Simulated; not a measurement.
# AgSnW in the AlB2 type: electron–phonon coupling and resistivity, part 3 of 4

Aim: how strongly do electrons couple to phonons in AgSnW in the AlB2 type, and what resistivity does that give?

DFT PBE, scalar-relativistic, plane waves, PAW; PAW set soft_1.

So far. Step 4 (Relaxing tightly for phonons): The largest force is now zero by symmetry and the largest stress component 9.7e-5 GPa, small enough for phonons. Step 5 (Phonons by linear response: q 2×2×2, k 4×4×6): Among the solved wavevectors the lowest mode, translations apart, is -53.6 cm⁻¹, imaginary. The relaxed cell has a = 4.720, c = 2.854 Å (conventional setting).

The structure was built from a prototype and need not be the compound's stable phase.

**6. Phonons by linear response: q 3×3×2, k 6×6×8**

An imaginary mode on so few k-points may come from the sampling, so the phonons are repeated with another q and k mesh.

File input.yaml:

```yaml
crystal:
  lattice:
    - [4.720258458, 3.3743e-06, 0.0]
    - [-2.3601321512, 4.0878620499, 0.0]
    - [0.0, 0.0, 2.8539006638]
  atoms:
    - { symbol: W, position: [0.0, 0.0, 0.0] }
    - { symbol: Sn, position: [0.3333333333, 0.6666666667, 0.5] }
    - { symbol: Ag, position: [0.6666666667, 0.3333333333, 0.5] }
kpoints:
  mp_grid: { grid: [6, 6, 8] }
hamiltonian:
  xc: pbe
  pseudopotentials: { kind: paw, paw: { folder: soft_1 } }
scf:
  occupations: { method: methfessel_paxton, width: 0.2 }
output:
  eigenvalues: true
phonons:
  method: dfpt
  qmesh: [3, 3, 2]
  temperatures: { t_max: 1000, t_step: 50 }
  qpath:
    path:
      - [[0.0, 0.0, 0.0], [0.5, 0.0, 0.0], [0.33333333, 0.33333333, 0.0], [0.0, 0.0, 0.0], [0.0, 0.0, 0.5], [0.5, 0.0, 0.5], [0.33333333, 0.33333333, 0.5], [0.0, 0.0, 0.5]]
      - [[0.5, 0.0, 0.5], [0.5, 0.0, 0.0]]
      - [[0.33333333, 0.33333333, 0.5], [0.33333333, 0.33333333, 0.0]]
    npoints: 10
```

Command:

```sh
$ dft run input.yaml --threads 4 --pin off --max-ram 12288MiB --backend cpu --events-out ev --progress --plain --runs-dir out
```

Numbers of over 12 decimals in the logs are rounded to 6 here.

What it wrote:

```text
[...]
Crystal: 3 atoms, lattice volume = 55.068 Å³
Basis set: ecut = 420 eV, 1095 PW (Γ), exchange–correlation on 64×64×40 points (8 copies of the dense FFT grid, shifted against one another)
Bands: 29, of which v1, the nominal top of the filled ones, is band 24 counted from 1 (23 counted from 0)
Symmetry: 12 space group operations
k-points: 35 of 288 (time reversal used)
[...]
SCF iter   1: F=—  HF=-23999.275509 eV  |F-HF|=—  |Δ(HF+E_count)|=         —  Δρ=5.62e-2  dr2=2.16e0  ethr=3.10e-3  ⟨swp⟩=5.3  Hψ=3734  notcnv=0
[...]
SCF iter  10: F=-23998.693003 eV  HF=-23998.693003 eV  |F-HF|=1.46e-11  |Δ(HF+E_count)|=  1.46e-11  S|Δr|=    0.00e0  Δρ=7.58e-8  dr2=3.94e-12  ethr=1.00e-12  ⟨swp⟩=9.0  Hψ=4710  notcnv=0
SCF 1 converged in 10 iterations: F = -23998.693003 eV  dr2 = 3.94e-12
[...]
SCF converged after 10 iterations
[...]
Free energy (F): -23998.693003 eV
[...]
Internal energy: -23998.696001 eV  (E = F + TS)
E sigma→0 (E₀):  -23998.693752 eV
Entropy (-TS):   0.002998 eV (0.999 meV/atom)
Fermi energy:    17.663219 eV
[...]
--- Band table (eV; the first three rows and the last of 35) ---
  k-point 0: bands = [... 20 lower, 14.5521, 14.5521, 17.4549, 19.6329, 19.6329, 19.7049, 19.7049, 22.5333, ... 1 higher]
  k-point 1: bands = [... 20 lower, 14.9688, 14.9688, 17.6173, 18.2711, 18.2711, 21.0888, 21.0888, 21.9501, ... 1 higher]
  k-point 2: bands = [... 20 lower, 15.8821, 16.3260, 17.0974, 17.0974, 17.9470, 19.7150, 21.8247, 21.8247, ... 1 higher]
  k-point 34: bands = [... 20 lower, 15.2044, 16.2797, 16.5363, 17.9102, 18.6467, 19.1594, 19.2515, 21.2023, ... 1 higher]
[...]
ASR residual: 1.269e-4 → 0.000e0 eV/Å²; symmetrization residual: 3.946e-5 eV/Å²
  ASR residual per site (eV/Å²): 4.42e-5 1.27e-4 4.21e-5
  Γ frequencies (cm⁻¹): 0.00 0.00 0.00 39.26 85.89 112.31 112.31 182.82 182.82
--- Phonons (arbitrary-q DFPT): 6 irreducible q on the 3×3×2 mesh ---
[...]
interpolated dispersion: 93 rows × 9 modes
[...]
zero-point energy: 0.061399 eV/cell   skipped modes (ω ≤ 0): 3   left out of the sums: 6.73e-5 of the cell's modes: C_V's classical limit lies that fraction below 3 k_B per atom; for a crystal, a wire or a layer, F and S can be off by more, and a phonons.interpolated_qmesh denser along its periods is the remedy for the sampling
```

Elapsed: 3.8 min, on 4 threads of Arm Neoverse V1, shared host; peak memory 1 GiB.

Numbers from this step:

```yaml
zero_point_energy: 0.06140 eV/cell
share_of_imaginary_modes_in_the_plain_interpolation_between_solved_wavevectors: 0
highest_frequency_solved_or_plainly_interpolated: 211.1 cm⁻¹
debye_temperature_second_moment: 225 K
```

Solved on the 3×3×2 mesh alone; all other wavevectors are interpolated. Phonon branches along the path, in cm⁻¹:

```
    point  branch 1  branch 2  branch 3  branch 4  branch 5  branch 6  branch 7  branch 8  branch 9
        Γ         0         0         0        39        86       112       112       183       183
  halfway        17        29        46        74        82        90        98       177       187
        M        18        29        61        71        74        74       122       164       191
  halfway        33        34        58        61        72        75       132       161       190
        K        36        40        54        65        65        72       148       151       189
  halfway        24        32        48        76        80        84       102       175       188
        Γ         0         0         0        39        86       112       112       183       183
  halfway        46        46        62       109       109       115       153       175       175
        A        67        67        71       103       103       150       167       167       211
  halfway        44        56        98       104       118       153       163       172       209
        L        43        44       106       107       130       154       159       176       208
  halfway        31        53       111       114       128       148       154       181       208
        H        24        56       120       122       126       134       154       184       208
  halfway        41        54       102       106       120       153       159       175       209
        A        67        67        71       103       103       150       167       167       211
jump to L        43        44       106       107       130       154       159       176       208
  halfway        47        55        82        95       118       122       152       161       184
        M        18        29        61        71        74        74       122       164       191
jump to H        24        56       120       122       126       134       154       184       208
  halfway        33        62        86        97       118       140       144       152       186
        K        36        40        54        65        65        72       148       151       189
```

The phonon branches as a text plot (rows in cm⁻¹):

```
    207 |                       ******************       *
    198 |                      *                  *       *
    189 | *************       *                      ****  ******
    180 |***          ******          *******    ****    **
    172 |   **      **      ****  ****       ***   *
    163 |     ***  *            *******      ************
    154 |        **         *   ******************  *    *  *  **
    145 |        **            *        *  *      *       *******
    136 |       *  *          *          **              ****
    128 |      *             *       *******     *** **  *   *
    119 |     *             *      **   ******      ** **** *
    110 |*   *      *  ********   *   ***  ***** *        **
    101 | ***        **        ********      ******* **    ****
     92 |                 *       *           *    ****      **
     84 |****       ****** *                   *    * **    * **
     75 |    *********          **              *    ****    * **
     66 |  *   * ** *     * *******            **      *     ****
     57 |    *******  *       *    *    ********    *********  **
     48 | * *       **   * ***    **** *      *  *****          *
     40 |***     ***  *** *         ****    **   *    *      ****
     31 |  ******  ***     *            *  *           **  **
     22 | * ****     *** **              **             ***
     13 |***          ** *
      4 |*              *
         Γ    M   K     Γ       A     L  H     A|L     M|H      K
```

Lowest modes at the softest wavevector of the mesh. Modes at q = (-0.333, 0.000, 0.000), with each element's share of the kinetic energy:

```
mode  frequency (cm⁻¹)  W %  Sn %  Ag %
   1              19.4   59    15    26
   2              30.2   12    82     6
   3              53.1   38    12    50
   4              78.9   50     6    44
   5              79.5   84     2    14
   6              80.2   36    38    27
```

Displacements in mode 1 (19.4 cm⁻¹), the largest set to 1, in the home cell (x, y, z of the real part, then of the imaginary part):
```
W1  -0.39  0.67  0.00  0.43 -0.74  0.00
Sn2  0.22 -0.39  0.00  0.28 -0.48  0.00
Ag3  0.45 -0.78  0.00  0.23 -0.40  0.00
```

Displacements in mode 2 (30.2 cm⁻¹), the largest set to 1, in the home cell (x, y, z of the real part, then of the imaginary part):
```
W1   0.00  0.00  0.31  0.00  0.00  0.01
Sn2  0.00  0.00  1.00  0.00  0.00 -0.04
Ag3  0.00  0.00 -0.24  0.00  0.00 -0.15
```

Among the solved wavevectors the lowest mode, translations apart, is 19.4 cm⁻¹, so these are real on this k mesh. This mesh lacks the wavevector at which the coarser one was unstable.

**7. Electron–phonon run: q 3×3×2, k 6×6×8, scattering 8×8×12**

Phonons, couplings and the Boltzmann equation in one run.

input.yaml: that of step 6 with these lines changed.

```diff
@@ -28 +28,5 @@
     npoints: 10
+  electrical_resistivity:
+    mesh: [8, 8, 12]
+    temperatures: [20.0, 50.0, 77.0, 100.0, 150.0, 200.0, 300.0, 400.0, 600.0, 800.0]
+  superconductivity: { mesh: [8, 8, 12] }
```

What it wrote:

```text
[...]
Crystal: 3 atoms, lattice volume = 55.068 Å³
Basis set: ecut = 420 eV, 1095 PW (Γ), exchange–correlation on 64×64×40 points (8 copies of the dense FFT grid, shifted against one another)
Bands: 29, of which v1, the nominal top of the filled ones, is band 24 counted from 1 (23 counted from 0)
Symmetry: 12 space group operations
k-points: 35 of 288 (time reversal used)
[...]
SCF iter   1: F=—  HF=-23999.275509 eV  |F-HF|=—  |Δ(HF+E_count)|=         —  Δρ=5.62e-2  dr2=2.16e0  ethr=3.10e-3  ⟨swp⟩=5.3  Hψ=3734  notcnv=0
[...]
SCF iter  10: F=-23998.693003 eV  HF=-23998.693003 eV  |F-HF|=1.46e-11  |Δ(HF+E_count)|=  1.46e-11  S|Δr|=    0.00e0  Δρ=7.58e-8  dr2=3.94e-12  ethr=1.00e-12  ⟨swp⟩=9.0  Hψ=4710  notcnv=0
SCF 1 converged in 10 iterations: F = -23998.693003 eV  dr2 = 3.94e-12
[...]
SCF iter   1: F=—  HF=-23999.275509 eV  |F-HF|=—  |Δ(HF+E_count)|=         —  Δρ=5.62e-2  dr2=2.16e0  ethr=3.10e-3  ⟨swp⟩=5.3  Hψ=3734  notcnv=0
[...]
SCF iter  10: F=-23998.693003 eV  HF=-23998.693003 eV  |F-HF|=7.28e-12  |Δ(HF+E_count)|=  1.09e-11  S|Δr|=    0.00e0  Δρ=7.56e-8  dr2=3.88e-12  ethr=1.00e-12  ⟨swp⟩=3.1  Hψ=2344  notcnv=0
SCF 2 converged in 10 iterations: F = -23998.693003 eV  dr2 = 3.88e-12
[...]
SCF converged after 10 iterations
[...]
Free energy (F): -23998.693003 eV
[...]
Internal energy: -23998.696001 eV  (E = F + TS)
E sigma→0 (E₀):  -23998.693752 eV
Entropy (-TS):   0.002998 eV (0.999 meV/atom)
Fermi energy:    17.663219 eV
[...]
--- Band table (eV; the first three rows and the last of 35) ---
  k-point 0: bands = [... 20 lower, 14.5521, 14.5521, 17.4549, 19.6329, 19.6329, 19.7049, 19.7049, 22.5333, ... 1 higher]
  k-point 1: bands = [... 20 lower, 14.9688, 14.9688, 17.6173, 18.2711, 18.2711, 21.0888, 21.0888, 21.9501, ... 1 higher]
  k-point 2: bands = [... 20 lower, 15.8821, 16.3260, 17.0974, 17.0974, 17.9470, 19.7150, 21.8247, 21.8247, ... 1 higher]
  k-point 34: bands = [... 20 lower, 15.2044, 16.2797, 16.5363, 17.9102, 18.6467, 19.1594, 19.2515, 21.2023, ... 1 higher]
[...]
ASR residual: 5.198e-5 → 0.000e0 eV/Å²; symmetrization residual: 3.878e-7 eV/Å²
  ASR residual per site (eV/Å²): 4.03e-5 5.20e-5 2.08e-5
  Γ frequencies (cm⁻¹): 0.00 0.00 0.00 39.26 85.89 112.31 112.31 182.82 182.82
--- Phonons (arbitrary-q DFPT): 6 irreducible q on the 3×3×2 mesh ---
[...]
interpolated dispersion: 93 rows × 9 modes
[...]
--- Electrical resistivity: potentials and phonons of a 3×3×2 supercell ---
  scattering by harmonic phonons alone, with no dipole-dipole term; scattering by other electrons, impurities, surfaces and spin disorder is left out, and so is spin–orbit coupling
  the resistivity is that of a variational response, whose dependence on the energy is improved iteratively
  at the Fermi level of each mesh (of a tensor a third of its trace):
           mesh   spin    states/(eV spin)  plasma energy (eV)         λ      λ_tr    ħω_log (meV)
         8×8×12                     1.1678              3.9888    0.8084    0.9372           6.780
          4×4×6                     1.3492              3.9599    1.0127    1.1650           6.165
  resistivity on the deck's mesh, µΩ·cm:
     T (K)       trace/3  mesh converged            xx            yy            zz    lowest order   relaxation time
     20.00      1.3196e0              no      1.6892e0      1.6892e0     5.8049e-1        1.9976e0          1.3285e0
     50.00      8.3436e0              no      1.0255e1      1.0255e1      4.5207e0        1.0023e1          8.1895e0
     77.00      1.5344e1              no      1.8793e1      1.8793e1      8.4455e0        1.7816e1          1.5126e1
    100.00      2.1153e1              no      2.5883e1      2.5883e1      1.1693e1        2.4321e1          2.0902e1
    150.00      3.3298e1              no      4.0695e1      4.0695e1      1.8503e1        3.8018e1          3.2981e1
    200.00      4.4993e1              no      5.4930e1      5.4930e1      2.5119e1        5.1274e1          4.4617e1
    300.00      6.7612e1              no      8.2333e1      8.2333e1      3.8169e1        7.6968e1          6.7146e1
    400.00      8.9745e1              no      1.0894e2      1.0894e2      5.1345e1        1.0214e2          8.9253e1
    600.00      1.3396e2              no      1.6144e2      1.6144e2      7.8994e1        1.5258e2          1.3357e2
    800.00      1.7850e2              no      2.1338e2      2.1338e2      1.0876e2        2.0385e2          1.7839e2
  mean free path at 20 K (of a tensor a third of its trace): 170 nm by what each carries, 121 by the Fermi surface alone
  Hall coefficient in a weak field at 20 K (a third of the trace): 4.901e-10 m³/C (how far it moves between the two finest meshes is not known); by each state's relaxation time: 4.986e-10 m³/C; by a constant relaxation time: 2.331e-10 m³/C
[...]
the resistivity times a path that all electrons share, by the Fermi surface of the deck's mesh alone (a third of the trace): 1.492e-15 Ω·m²
  not converged in the mesh (λ; λ_tr; the resistivity at 20 K by 41.37 %; the resistivity at 50 K by 34.20 %; the resistivity at 77 K by 32.92 %; the resistivity at 100 K by 32.49 %; the resistivity at 150 K by 32.26 %; the resistivity at 200 K by 32.37 %; the resistivity at 300 K by 32.60 %; the resistivity at 400 K by 32.45 %; the resistivity at 600 K by 31.12 %; the resistivity at 800 K by 28.97 %): between neighb [...]
  vibrations of 18 cells: unjudged by the run; compare a larger repeat
  the changes of the potential over all sites missed a rigid shift's by 0.00 % (the site terms' by 0.02 %)
  between the force constants' wavevectors the phonons are obtained by Fourier interpolation alone: along a vector of fewer than three repeats the shortest translation of the supercell is 5.708 Å, and under 7.500 Å the phonon self-energy is left out by default: enlarge phonons.supercell (under dfpt, phonons.qmesh)
--- Superconductivity: potentials and phonons of a 3×3×2 supercell ---
           mesh         λ    ħω_log (meV)  μ* declared at (meV)
         8×8×12    0.8084           6.780                9.214
          4×4×6    1.0127           6.165                8.896
  λ by the species' shares of the modes' patterns: W 0.4245, Sn 0.1762, Ag 0.2078
  with the Fermi level up to 26.2 meV (the hardest mode) off, states and modes as they are: density of states 1.0967 to 1.2618 /eV of one spin and cell, λ 0.7465 to 0.8756
  transition temperature on the deck's mesh (K), isotropic and anisotropic, restricted to the Fermi surface (FSR) and over the full bandwidth (FBW), and the last with the density of states resolved in a narrower window:
        μ*   McMillan   Allen–Dynes      iso. FSR      iso. FBW    aniso. FSR    aniso. FBW  narrow window
      0.08      4.266         4.511         4.190         4.194         4.938         4.924          4.927
      0.10      3.766         3.961         3.598         3.601         4.384         4.370          4.373
      0.12      3.286         3.440         3.054         3.055         3.874         3.860          3.864
      0.13      3.053         3.190         2.800         2.801         3.636         3.622          3.625
      0.14      2.827         2.949         2.558         2.558         3.408         3.395          3.398
      0.16      2.395         2.489         2.111         2.110         2.986         2.972          2.976
      0.20      1.619         1.674         1.365         1.363         2.266         2.254          2.258
  isotope coefficients −∂ln Tc/∂ln M under μ* = 0.13, the force constants as they are, of the isotropic transitions restricted to the Fermi surface and over the full bandwidth: W 0.274 and 0.274, Sn 0.052 and 0.052, Ag 0.099 and 0.099
  gaps at the Fermi level over the full bandwidth under μ* = 0.1, 1.092 K: 0.244 to 1.261 meV
[...]
not converged in the mesh (λ, the transition temperature): between neighbouring meshes, the two finest first, λ moves by 25.27 % and the anisotropic transition temperature over the full bandwidth at μ* = 0.13 by 32.62 %; converged means that the two finest part by at most 2.00 % and 5.00 %
  vibrations of 18 cells: unjudged by the run; compare a larger repeat
[...]
```

Elapsed: 5.6 min, on 4 threads; peak memory 1 GiB.

Numbers from this step:

```yaml
resistivity_at_300_k: 67.61 μΩ cm, mean of the axes
coupling_constant_lambda: 0.8084
density_of_states_at_the_fermi_level: 1.168 states/eV a spin and cell
log_mean_phonon_energy_omega_log: 6.78 meV
transport_coupling_constant_lambda_tr: 1.018, 1.018, 0.7759 (xx, yy, zz)
drude_plasma_energy: 3.527, 3.527, 4.781 eV (xx, yy, zz)
resistivity_times_mean_free_path: 18, 18, 8.771 × 10⁻¹⁶ Ω m² (xx, yy, zz)
second_moment_phonon_energy_omega: 9.214 meV
```

Some points of the scattering mesh along the symmetry lines, up to three branches each (those of largest λ), at most 39 rows; the frequencies are those of the scattering step, which can differ from the solved and plainly interpolated ones; single rows converge slowly. Mode couplings:

```
   q1    q2      q3  branch  ħω (meV)     λ_q  half width (meV)
 0.25  0.25       0       2      4.61   0.819            0.0639
 0.25  0.25       0       4      7.23   0.369            0.0708
 0.25  0.25       0       6       9.4   0.297            0.0962
    0     0  0.3333       3       8.4   0.589             0.152
    0     0  0.3333       4     13.16  0.0622            0.0395
    0     0  0.3333       5     13.16  0.0622            0.0395
0.375     0     0.5       1      5.29   0.412            0.0423
0.375     0     0.5       4     13.02   0.219             0.136
0.375     0     0.5       5     15.72   0.132             0.119
  0.5     0     0.5       1      5.39   0.476            0.0507
  0.5     0     0.5       3     13.08   0.225             0.141
  0.5     0     0.5       5     16.17   0.164             0.157
  0.5     0       0       1      2.27    2.94            0.0555
  0.5     0       0       5      9.17   0.504             0.156
  0.5     0       0       8      20.3  0.0655            0.0991
```

By its own test the run is not converged in the mesh. λ = 0.808 and 67.6 μΩ cm at 300 K. The run's own test puts 33 % between its two finest meshes on the component of the resistivity at 300 K that moves most, so it is not converged. By the run's own test λ moves by 25 % between its two finest scattering meshes. A coarser mesh gave an imaginary mode at a wavevector that this mesh lacks.

[end of part 3 of 4]

[Logs are printed without paths, hosts, clocks, repeated set-up lines and the standing remarks that a program may print on its own settings, such as how far it seeks lower states.]

[Hosts, paths, dates, database ids (printed as entryN), source tags and the programs' standing remarks are cut or masked in the printed files.]
